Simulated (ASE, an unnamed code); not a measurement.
## Cu/Rh superlattice along [001] (64 atoms): cheaper and dearer calculations compared

One fixed geometry of Cu/Rh superlattice along [001] (64 atoms) is solved on a ladder of settings. A setting counts as converged where the r.m.s. difference of forces stays under 1 % of the r.m.s. force.

Calculated with the unnamed code; Kohn-Sham DFT, PBE, PAW (set soft_2), plane waves.

This is a report of a sequence of runs, with most program output left out.

## 1. The starting structure

The cell holds 64 atoms: 32 Cu and 32 Rh. Its edges and angles: a = 10.757 Å, b = 10.757 Å, c = 7.293 Å, α = 90.0°, β = 90.0°, γ = 90.0°. It derives from Cu and Rh. Fcc lattice with in-plane constant 3.803 Å; 1 period of Cu and 1 of Rh along [001], 4 x 4 in-plane cells; the two parts stretched along z by 0.9177 and 1.0; not relaxed, displaced by a Gaussian of 0.02 Å. Regions: Cu, 32 atoms (32 Cu); Rh, 32 atoms (32 Rh).

Before any run, some limits are plain. The host structure and its lattice constant were typed by rule, without a check against the phase diagram.

## 2. Plane-wave single point

This run is the reference for what follows, at a cutoff of 420 eV.

The input, input.yaml:

```yaml
crystal:
  lattice:
    - [10.75651, 0.0, 0.0]
    - [0.0, 10.75651, 0.0]
    - [0.0, 0.0, 7.29301]
  atoms:
    - { symbol: Cu, position: [0.00075, 0.99828, 0.99511] }
    - { symbol: Cu, position: [0.25234, 0.00293, 0.00064] }
    - { symbol: Cu, position: [0.50041, 0.99985, 0.00098] }
    - { symbol: Cu, position: [0.74762, 0.00245, 0.99481] }
    - { symbol: Cu, position: [0.00348, 0.24823, 0.99962] }
    - { symbol: Cu, position: [0.25239, 0.24611, 0.99514] }
    - { symbol: Cu, position: [0.49843, 0.24792, 0.00393] }
    - { symbol: Cu, position: [0.7497, 0.25008, 0.99664] }
[... 52 atom lines left out ...]
    - { symbol: Rh, position: [0.124, 0.87395, 0.73855] }
    - { symbol: Rh, position: [0.37743, 0.87337, 0.73927] }
    - { symbol: Rh, position: [0.62404, 0.87712, 0.7364] }
    - { symbol: Rh, position: [0.87604, 0.87389, 0.732] }
kpoints:
  mp_grid: { grid: [2, 2, 3] }
hamiltonian:
  xc: pbe
scf:
  occupations: { method: fermi_dirac, width: 0.1 }
output:
  forces: true
  stress: true
  populations: true
  dos:
    method: { smearing: { sigma: 0.08 } }
    de: 0.1
    projected:
      site_lists:
        Cu: [0, 1, 2, 3, 4, 5, 6, 7, 8, 9, 10, 11, 16, 17, 18, 19, 20, 21, 22, 23, 32, 33, 34, 35, 36, 37, 38, 39, 48, 49, 50, 51]
        Rh: [12, 13, 14, 15, 24, 25, 26, 27, 28, 29, 30, 31, 40, 41, 42, 43, 44, 45, 46, 47, 52, 53, 54, 55, 56, 57, 58, 59, 60, 61, 62, 63]
  eigenvalues: true
  write_density: true
  write_potential: true
  volumetric_format: npy
```

The run is started by

```bash
$ dft run input.yaml --threads 4 --pin off --max-ram 8192MiB --backend cpu --events-out ev --progress --plain --runs-dir out
```

The job ended after 8.4 min (4 threads of Arm Neoverse V2, shared host; peak memory 4.6 GiB; 32 min of CPU time).

The program notes that it cut back its work space to fit the memory limit.

The run gave:

```yaml
free_energy: -416895.0854 eV
free_energy_per_atom: -6513.9857 eV/atom
scf_cycles: 10
pressure: 0.4909 GPa
r_m_s_force_component: 0.4057 eV/Å
longest_force: 1.336 eV/Å
fermi_energy: 18.85 eV
levels_partly_filled_by_over_2_per_cent: 226
spilling_of_the_projection: 0.007156
```

The r.m.s. force component of 0.41 eV/Å and the pressure of 0.49 GPa set the scale for the differences below.

## 3. Γ point alone

Dropping to Γ tests how far the cell itself samples the zone.

input.yaml, the sections that differ from step 2:

```yaml
kpoints:
  mp_grid: { grid: [1, 1, 1] }
output:
  forces: true
  stress: true
  populations: intrinsic
  dos:
    method: { smearing: { sigma: 0.1 } }
    de: 0.1
    projected:
      site_lists:
        Cu: [0, 1, 2, 3, 4, 5, 6, 7, 8, 9, 10, 11, 16, 17, 18, 19, 20, 21, 22, 23, 32, 33, 34, 35, 36, 37, 38, 39, 48, 49, 50, 51]
        Rh: [12, 13, 14, 15, 24, 25, 26, 27, 28, 29, 30, 31, 40, 41, 42, 43, 44, 45, 46, 47, 52, 53, 54, 55, 56, 57, 58, 59, 60, 61, 62, 63]
  eigenvalues: true
# crystal, hamiltonian, scf: as in step 2
```

Elapsed: 32 s, on 4 threads; peak memory 1.7 GiB.

Forces differ from the reference by 74 meV/Å r.m.s., 18 % of their size, far over a tolerance of 1 %; the energy by +37 meV/atom and the pressure by +0.85 GPa. The setting is coarser than the default on purpose.

## 4. Functional RPBE

This functional strengthens the gradient correction of exchange, which tends to weaken binding against PBE.

This step: Kohn-Sham DFT, RPBE, PAW (set soft_2), plane waves (unnamed code).

Changes to input.yaml since step 3:

```diff
@@ -8,5 +8,5 @@
 kpoints:
-  mp_grid: { grid: [1, 1, 1] }
+  mp_grid: { grid: [2, 2, 3] }
 hamiltonian:
-  xc: pbe
+  xc: rpbe
 scf:
@@ -16,3 +16,3 @@
   stress: true
-  populations: intrinsic
+  populations: true
   dos:
```

Run time: 7.8 min. Hardware: 4 threads; peak memory 4.6 GiB.

Forces differ from the reference by 14 meV/Å r.m.s., 3.4 % of their size; the pressure by +4.7 GPa.

## 5. Support functions low

With localised support functions most steps grow linearly with size, though the diagonalisation grows faster unless the density matrix is cut; this run measures error and cost at this size. The level low gives here a grid of 48×48×36 points and a radius of 3.66 Å.

This step: Kohn-Sham DFT, PBE, PAW (set soft_2), localised support functions (low) (unnamed code).

input.yaml, the sections that differ from step 4:

```yaml
hamiltonian:
  xc: pbe
scf:
  occupations: { method: fermi_dirac, width: 0.1 }
  eigensolver: { kind: { support_functions: { accuracy: low } } }
  max_iter: 150
output:
  forces: true
  stress: true
# crystal, kpoints: as in step 4
```

Run time: 4.3 min. Hardware: 4 threads; peak memory 2.9 GiB; 16 min of CPU time.

The program notes that the band table was not solved further than the SCF left it and it switched symmetry off.

Keys that differ from the reference: support_functions.accuracy = "low" and scf.max_iter = 150.

Forces differ from the reference by 2.1 meV/Å r.m.s., 0.52 % of their size, within a tolerance of 1 %; the energy by -2.9 meV/atom and the pressure by +0.031 GPa.

## 6. Cutoff 300 eV

The basis is cut, and this run measures the price in accuracy. It goes from 420 to 300 eV.

This step: Kohn-Sham DFT, PBE, PAW (set soft_2), plane waves (unnamed code).

input.yaml, the sections that differ from step 5:

```yaml
scf:
  occupations: { method: fermi_dirac, width: 0.1 }
output:
  forces: true
  stress: true
  populations: true
  dos:
    method: { smearing: { sigma: 0.15 } }
    de: 0.1
    projected:
      site_lists:
        Cu: [0, 1, 2, 3, 4, 5, 6, 7, 8, 9, 10, 11, 16, 17, 18, 19, 20, 21, 22, 23, 32, 33, 34, 35, 36, 37, 38, 39, 48, 49, 50, 51]
        Rh: [12, 13, 14, 15, 24, 25, 26, 27, 28, 29, 30, 31, 40, 41, 42, 43, 44, 45, 46, 47, 52, 53, 54, 55, 56, 57, 58, 59, 60, 61, 62, 63]
  eigenvalues: true
basis:
  ecutwfc: "300 eV"
# crystal, kpoints, hamiltonian: as in step 5
```

The job ended after 5.2 min (4 threads; peak memory 4.3 GiB).

The program notes that the cutoff lies under the one recommended for these potentials.

Forces differ from the reference by 31 meV/Å r.m.s., 7.8 % of their size, far over a tolerance of 1 %; the energy by +212 meV/atom and the pressure by +1.2 GPa. The setting is coarser than the default on purpose.

## 7. What each setting buys

Differences are against the plane-wave reference (Kohn-Sham DFT, PBE, PAW (set soft_2), plane waves), whose r.m.s. force component is 0.406 eV/Å. Energies are set beside the reference only for runs with its functional, potentials and electron count. The program adds a Pulay correction for the finite basis to its stress, so pressure follows the cutoff otherwise than in a code without one. Times are for 4 threads of Arm Neoverse V2, shared host. The reference's time includes the DOS and grids, which some other runs skip.

```csv
run,"Δ force, r.m.s. (meV/Å)",share of r.m.s. force (%),Δ energy (meV/atom),Δ pressure (GPa),cycles,time,host memory (GiB)
reference,-,-,-,-,10,8.4 min,4.6
Γ point alone,74.2,18.3,36.6,0.845,11,32 s,1.7
functional RPBE,13.6,3.35,-,4.66,10,7.8 min,4.6
support functions low,2.11,0.519,-2.93,0.031,12,4.3 min,2.9
cutoff 300 eV,31.5,7.76,212,1.20,10,5.2 min,4.3
```

## 8. The reference in detail

With the settings judged, the reference run is read for its physics.

Length of the force by element:

| element | coordination | atoms | mean length of the force (eV/Å) | spread | least | most |
| --- | --- | --- | --- | --- | --- | --- |
| Cu | all | 32 | 0.531 | 0.361 | 0.0791 | 1.17 |
| Rh | all | 32 | 0.665 | 0.364 | 0.121 | 1.34 |

By region:

```csv
region,atoms,mean length of the force (eV/Å)
Cu,32,0.531
Rh,32,0.665
```

States in the cell by windows of 1 eV, zero at the Fermi level; the larger projections on atomic orbitals stand beside the total:

```
from (eV)  to (eV)  total   Cu d  Rh d  Cu s  Rh s
      -10       -9    0.0    0.0   0.0   0.0   0.0
       -9       -8    0.5    0.0   0.0   0.3   0.2
       -8       -7    4.1    0.0   0.0   2.8   1.2
       -7       -6    8.9    0.2   0.5   4.8   3.3
       -6       -5   40.2    4.5  21.8   7.1   6.4
       -5       -4   82.0   19.7  50.5   5.3   5.7
       -4       -3  116.1   69.2  41.3   2.3   1.6
       -3       -2  171.1  111.9  51.4   2.5   2.6
       -2       -1  142.4   87.8  48.5   2.4   1.9
       -1        0   73.1   18.1  48.1   2.7   2.1
        0        1   49.1    4.1  38.3   2.4   2.6
        1        2   18.3    1.5   7.1   3.9   3.3
        2        3   22.8    0.9   5.1   3.7   4.9
        3        4   10.2    0.3   1.4   2.5   2.1
        4        5   16.5    0.4   1.3   2.7   2.1
```

The curve was stored every 0.100 eV, coarse against its broadening of 0.08 eV, so these counts are rough.

The stored curve holds about 638 of the 1152 electrons; the rest, give or take the few that broadening carries across the Fermi level, lie in deeper levels below its range.

The levels nearest the highest filled one (over half full), pooled over k-points and spins:

| level less the highest filled one (eV) | occupation |
| --- | --- |
| -0.0139 | 1.12 |
| -0.0127 | 1.12 |
| -0.0117 | 1.11 |
| -0.0042 | 1.07 |
| -0.0024 | 1.06 |
| 0 | 1.05 |
| 0.0112 | 0.997 |
| 0.0227 | 0.939 |
| 0.0273 | 0.917 |
| 0.0323 | 0.892 |
| 0.0389 | 0.859 |
| 0.0476 | 0.817 |

Planar average of the electrostatic potential energy along the normal, with the Fermi level as zero, after a running mean with a triangular window 4 Å wide at its base:

| height (Å) | potential energy (eV) |
| --- | --- |
| 0.0 | -8.05 |
| 0.1 | -7.91 |
| 0.4 | -7.72 |
| 0.6 | -7.67 |
| 0.9 | -7.69 |
| 1.0 | -7.78 |
| 1.2 | -7.93 |
| 1.5 | -8.37 |
| 1.6 | -8.64 |
| 1.9 | -9.24 |
| 2.0 | -9.56 |
| 2.2 | -9.89 |
| 2.5 | -10.55 |
| 2.6 | -10.91 |
| 2.9 | -11.68 |
| 3.1 | -12.04 |
| 3.2 | -12.36 |
| 3.5 | -12.82 |
| 3.6 | -12.96 |
| 3.9 | -13.06 |
| 4.1 | -13.05 |
| 4.2 | -13.02 |
| 4.5 | -12.96 |
| 4.7 | -12.92 |
| 5.0 | -12.78 |
| 5.1 | -12.65 |
| 5.3 | -12.47 |
| 5.5 | -11.93 |
| 5.7 | -11.59 |
| 6.0 | -10.81 |
| 6.1 | -10.40 |
| 6.3 | -10.00 |
| 6.6 | -9.28 |
| 6.7 | -8.97 |
| 7.0 | -8.44 |
| 7.1 | -8.23 |

Valence density in the ca plane at fractional y = 0.001, with atoms of Cu and Rh within 0.2 Å of it. It is the smooth field of the valence electrons, not physical close to the nuclei.

Values in e/Å³, 13 rows by 16 columns, each cell a mean:
```
11  2  0  0  0  0  2  6  5  1  0  0  0  0  1  8
 0  0  0  0  0  0  0  1  0  0  0  0  0  0  0  0
11  2  0  0  0  0  2  6  5  1  0  0  0  0  1  8
24  3  0  0  0  1  4  9  8  2  0  0  0  0  1 17
 0  0  0  0  0  0  0  1  1  0  0  0  0  0  0  0
 4  1  0  0  0  0  1  4  3  1  0  0  0  0  0  3
34  5  0  0  0  0  4 11 10  3  0  0  0  0  1 18
 1  0  0  0  0  0  1  1  1  1  0  0  0  0  0  1
 1  1  0  0  0  0  1  2  1  1  0  0  0  0  0  1
33  5  0  0  0  1  4 11  9  2  0  0  0  0  1 18
 4  1  0  0  0  0  1  4  3  1  0  0  0  0  0  2
 0  0  0  0  0  0  0  1  1  0  0  0  0  0  0  0
24  3  0  0  0  1  4  9  7  2  0  0  0  0  1 16
```
Columns run along c (7.3 Å), rows up along a (10.8 Å). Atoms in or near the plane, at fractional coordinates: Cu at (0.00, 0.00), Cu at (0.00, 0.25), Cu at (0.00, 0.50), Cu at (0.99, 0.75), Rh at (0.48, 0.00), Rh at (0.48, 0.25), Rh at (0.48, 0.50), Rh at (0.48, 0.75).

Electrostatic potential energy in the ca plane at fractional y = 0.001, with atoms of Cu and Rh within 0.2 Å of it. With pseudopotentials it is smooth inside the atoms' cores, unlike the true potential.

Ten even steps from '0' (-62 eV) to '9' (22 eV), each cell a mean:
```
35899997200489999963
78999999755899999987
99999999999999999999
99999999988999999999
57999998423699999975
34899996100389999853
34899997200489999963
68999999755899999987
99999999999999999999
89999999888999999999
46899998522589999985
34799997100279999953
34899997300389999963
78999999756899999997
99999999999999999999
89999999988999999999
46899998423699999975
33799996100389999953
34899997200489999963
78999999756899999997
99999999999999999999
89999999888999999999
56999998423699999975
34799996100389999853
```
Columns run along c (7.3 Å; values clipped at the 3rd and 97th percentile), rows up along a (10.8 Å). Atoms in or near the plane, at fractional coordinates: Cu at (0.00, 0.00), Cu at (0.00, 0.25), Cu at (0.00, 0.50), Cu at (0.99, 0.75), Rh at (0.48, 0.00), Rh at (0.48, 0.25), Rh at (0.48, 0.50), Rh at (0.48, 0.75).

Within 0.4 eV of the Fermi level the largest share is Rh d (79 % of the projected weight).

## 9. Distances and neighbours

Bonds and neighbours are counted at the geometry of the runs.

Density 10.5 g/cm³, 13.18 Å³ an atom.

g(r), total and by pair (bins of 0.2 Å):

| r (Å) | total | Cu-Cu | Cu-Rh | Rh-Rh |
| --- | --- | --- | --- | --- |
| 2.50 | 2.42 | 4.58 | 2.54 | 0.00 |
| 2.70 | 6.54 | 7.49 | 3.51 | 11.61 |
| 2.90 | 0.00 | 0.00 | 0.00 | 0.00 |
| 3.10 | 0.00 | 0.00 | 0.00 | 0.00 |
| 3.30 | 0.00 | 0.00 | 0.00 | 0.00 |
| 3.50 | 0.23 | 0.00 | 0.45 | 0.00 |
| 3.70 | 1.11 | 1.43 | 0.97 | 1.06 |
| 3.90 | 0.91 | 1.48 | 0.16 | 1.83 |
| 4.10 | 0.00 | 0.00 | 0.00 | 0.00 |
| 4.30 | 0.18 | 0.00 | 0.36 | 0.00 |
| 4.50 | 2.52 | 1.95 | 3.99 | 0.13 |
| 4.70 | 3.28 | 2.02 | 3.67 | 3.75 |
| 4.90 | 0.00 | 0.00 | 0.00 | 0.00 |
| 5.10 | 0.37 | 0.00 | 0.74 | 0.00 |
| 5.30 | 1.61 | 1.14 | 2.13 | 1.02 |
| 5.50 | 0.26 | 0.31 | 0.16 | 0.42 |
| 5.70 | 0.66 | 0.02 | 0.66 | 1.28 |
| 5.90 | 1.69 | 2.96 | 1.28 | 1.25 |
| 6.10 | 1.24 | 1.75 | 0.48 | 2.23 |
| 6.30 | 0.09 | 0.00 | 0.17 | 0.00 |
| 6.50 | 0.83 | 0.00 | 1.67 | 0.00 |
| 6.70 | 0.08 | 0.00 | 0.16 | 0.01 |
| 6.90 | 1.94 | 1.11 | 2.42 | 1.76 |
| 7.10 | 3.17 | 2.29 | 4.38 | 1.66 |
| 7.30 | 0.20 | 0.40 | 0.00 | 0.40 |
| 7.50 | 0.15 | 0.31 | 0.00 | 0.29 |
| 7.70 | 0.77 | 1.54 | 0.01 | 1.52 |
| 7.90 | 0.88 | 1.05 | 0.73 | 0.99 |

Neighbours by pair of elements; one cutoff, the widest of the pairs' first minima of g(r), serves all pairs of this metal:

```csv
pair A-B,cutoff (Å),bonds,mean length (Å),spread (Å),shortest (Å),B about A,A about B
Cu-Cu,3.12,128,2.64,0.059,2.52,8,8
Cu-Rh,3.12,128,2.64,0.064,2.52,4,4
Rh-Rh,3.12,128,2.69,0.028,2.62,8,8
```

How many atoms have how many bonded neighbours:

| element | mean | 12 |
| --- | --- | --- |
| Cu | 12 | 32 |
| Rh | 12 | 32 |

For some of the pairs, g(r) has its first main peak near 2.63 Å (Cu-Cu), 2.63 Å (Cu-Rh) and 2.69 Å (Rh-Rh). By these cutoffs all Cu atoms have 12 and all Rh atoms have 12 bonded neighbours.

A closer look about Rh54, picked at random: 13 atoms, nearest first, numbered in the order of the input, with positions taken from that point.

| atom | x | y | z | distance (Å) | bonds | Fx | Fy | Fz (eV/Å) |
| --- | --- | --- | --- | --- | --- | --- | --- | --- |
| Rh54 | 0.00 | 0.00 | 0.00 | 0.00 | 12 | 0.23 | 0.44 | 0.34 |
| Cu37 | -1.32 | -1.31 | -1.79 | 2.58 | 12 | -0.04 | -0.06 | -0.73 |
| Cu38 | 1.33 | -1.32 | -1.79 | 2.59 | 12 | -0.01 | -0.06 | -0.63 |
| Rh57 | -1.29 | -1.31 | 1.86 | 2.62 | 12 | -0.50 | -0.20 | 0.00 |
| Cu49 | -1.35 | 1.38 | -1.80 | 2.64 | 12 | 0.24 | -0.17 | -0.75 |
| Rh58 | 1.37 | -1.33 | 1.84 | 2.65 | 12 | 0.09 | 0.06 | 0.12 |
| Cu50 | 1.36 | 1.36 | -1.82 | 2.65 | 12 | -0.11 | 0.01 | -0.37 |
| Rh61 | -1.34 | 1.35 | 1.85 | 2.66 | 12 | 0.19 | 0.28 | -0.12 |
| Rh42 | 0.00 | -2.66 | -0.01 | 2.66 | 12 | 0.22 | -0.14 | 0.43 |
| Rh62 | 1.38 | 1.34 | 1.86 | 2.68 | 12 | -0.19 | 0.21 | -0.17 |
| Rh53 | -2.68 | 0.04 | -0.04 | 2.68 | 12 | 0.12 | -0.50 | 0.90 |
| Rh55 | 2.71 | 0.01 | -0.08 | 2.71 | 12 | -0.39 | 0.11 | 1.27 |
| Rh14 | 0.02 | 2.73 | -0.06 | 2.73 | 12 | -0.03 | -0.40 | 1.15 |

The column of bonds counts only the pairs Cu-Cu within 3.12 Å, Cu-Rh within 3.12 Å, Rh-Rh within 3.12 Å; other neighbours, such as metal atoms beside each other in a compound, aren't counted, and periodic images can show an atom twice.

## 10. Results

| Property | Result |
| --- | --- |
| free energy per atom | -6513.9857 eV/atom |
| density | 10.48 g/cm³ |
| pressure | 0.4909 GPa |
| r.m.s. force component | 0.4057 eV/Å |
| wall time of the 5 DFT runs | 26 min |

What this shows: No finished run tests a higher cutoff or a denser k-mesh on its own, so convergence there is open, and in a cell without a clear gap sampling can be the largest error. Of the numerical variants, support functions low (0.52 %) stays within 1 % of the reference; cutoff 300 eV (7.8 %) and Γ point alone (18 %) lie over 1 %. The change to functional RPBE moves the forces by 14 meV/Å r.m.s. (3.4 %). Differences between support functions and plane waves include what basis error the plane-wave run still has.

226 levels are partly filled, by over 2 % (on the run's k-points), as in a metal. Counting bonds as in the table, all Cu atoms have 12 and all Rh atoms have 12 bonded neighbours.

Caveats: The geometry was built by rule, was displaced at random and isn't relaxed at this level: its force components are 0.41 eV/Å r.m.s.

[Logs are printed without paths, hosts, clocks, repeated set-up lines and the standing remarks that a program may print on its own settings, such as how far it seeks lower states.]

[Hosts, paths, dates, database ids (printed as entryN), source tags and the programs' standing remarks are cut or masked in the printed files.]
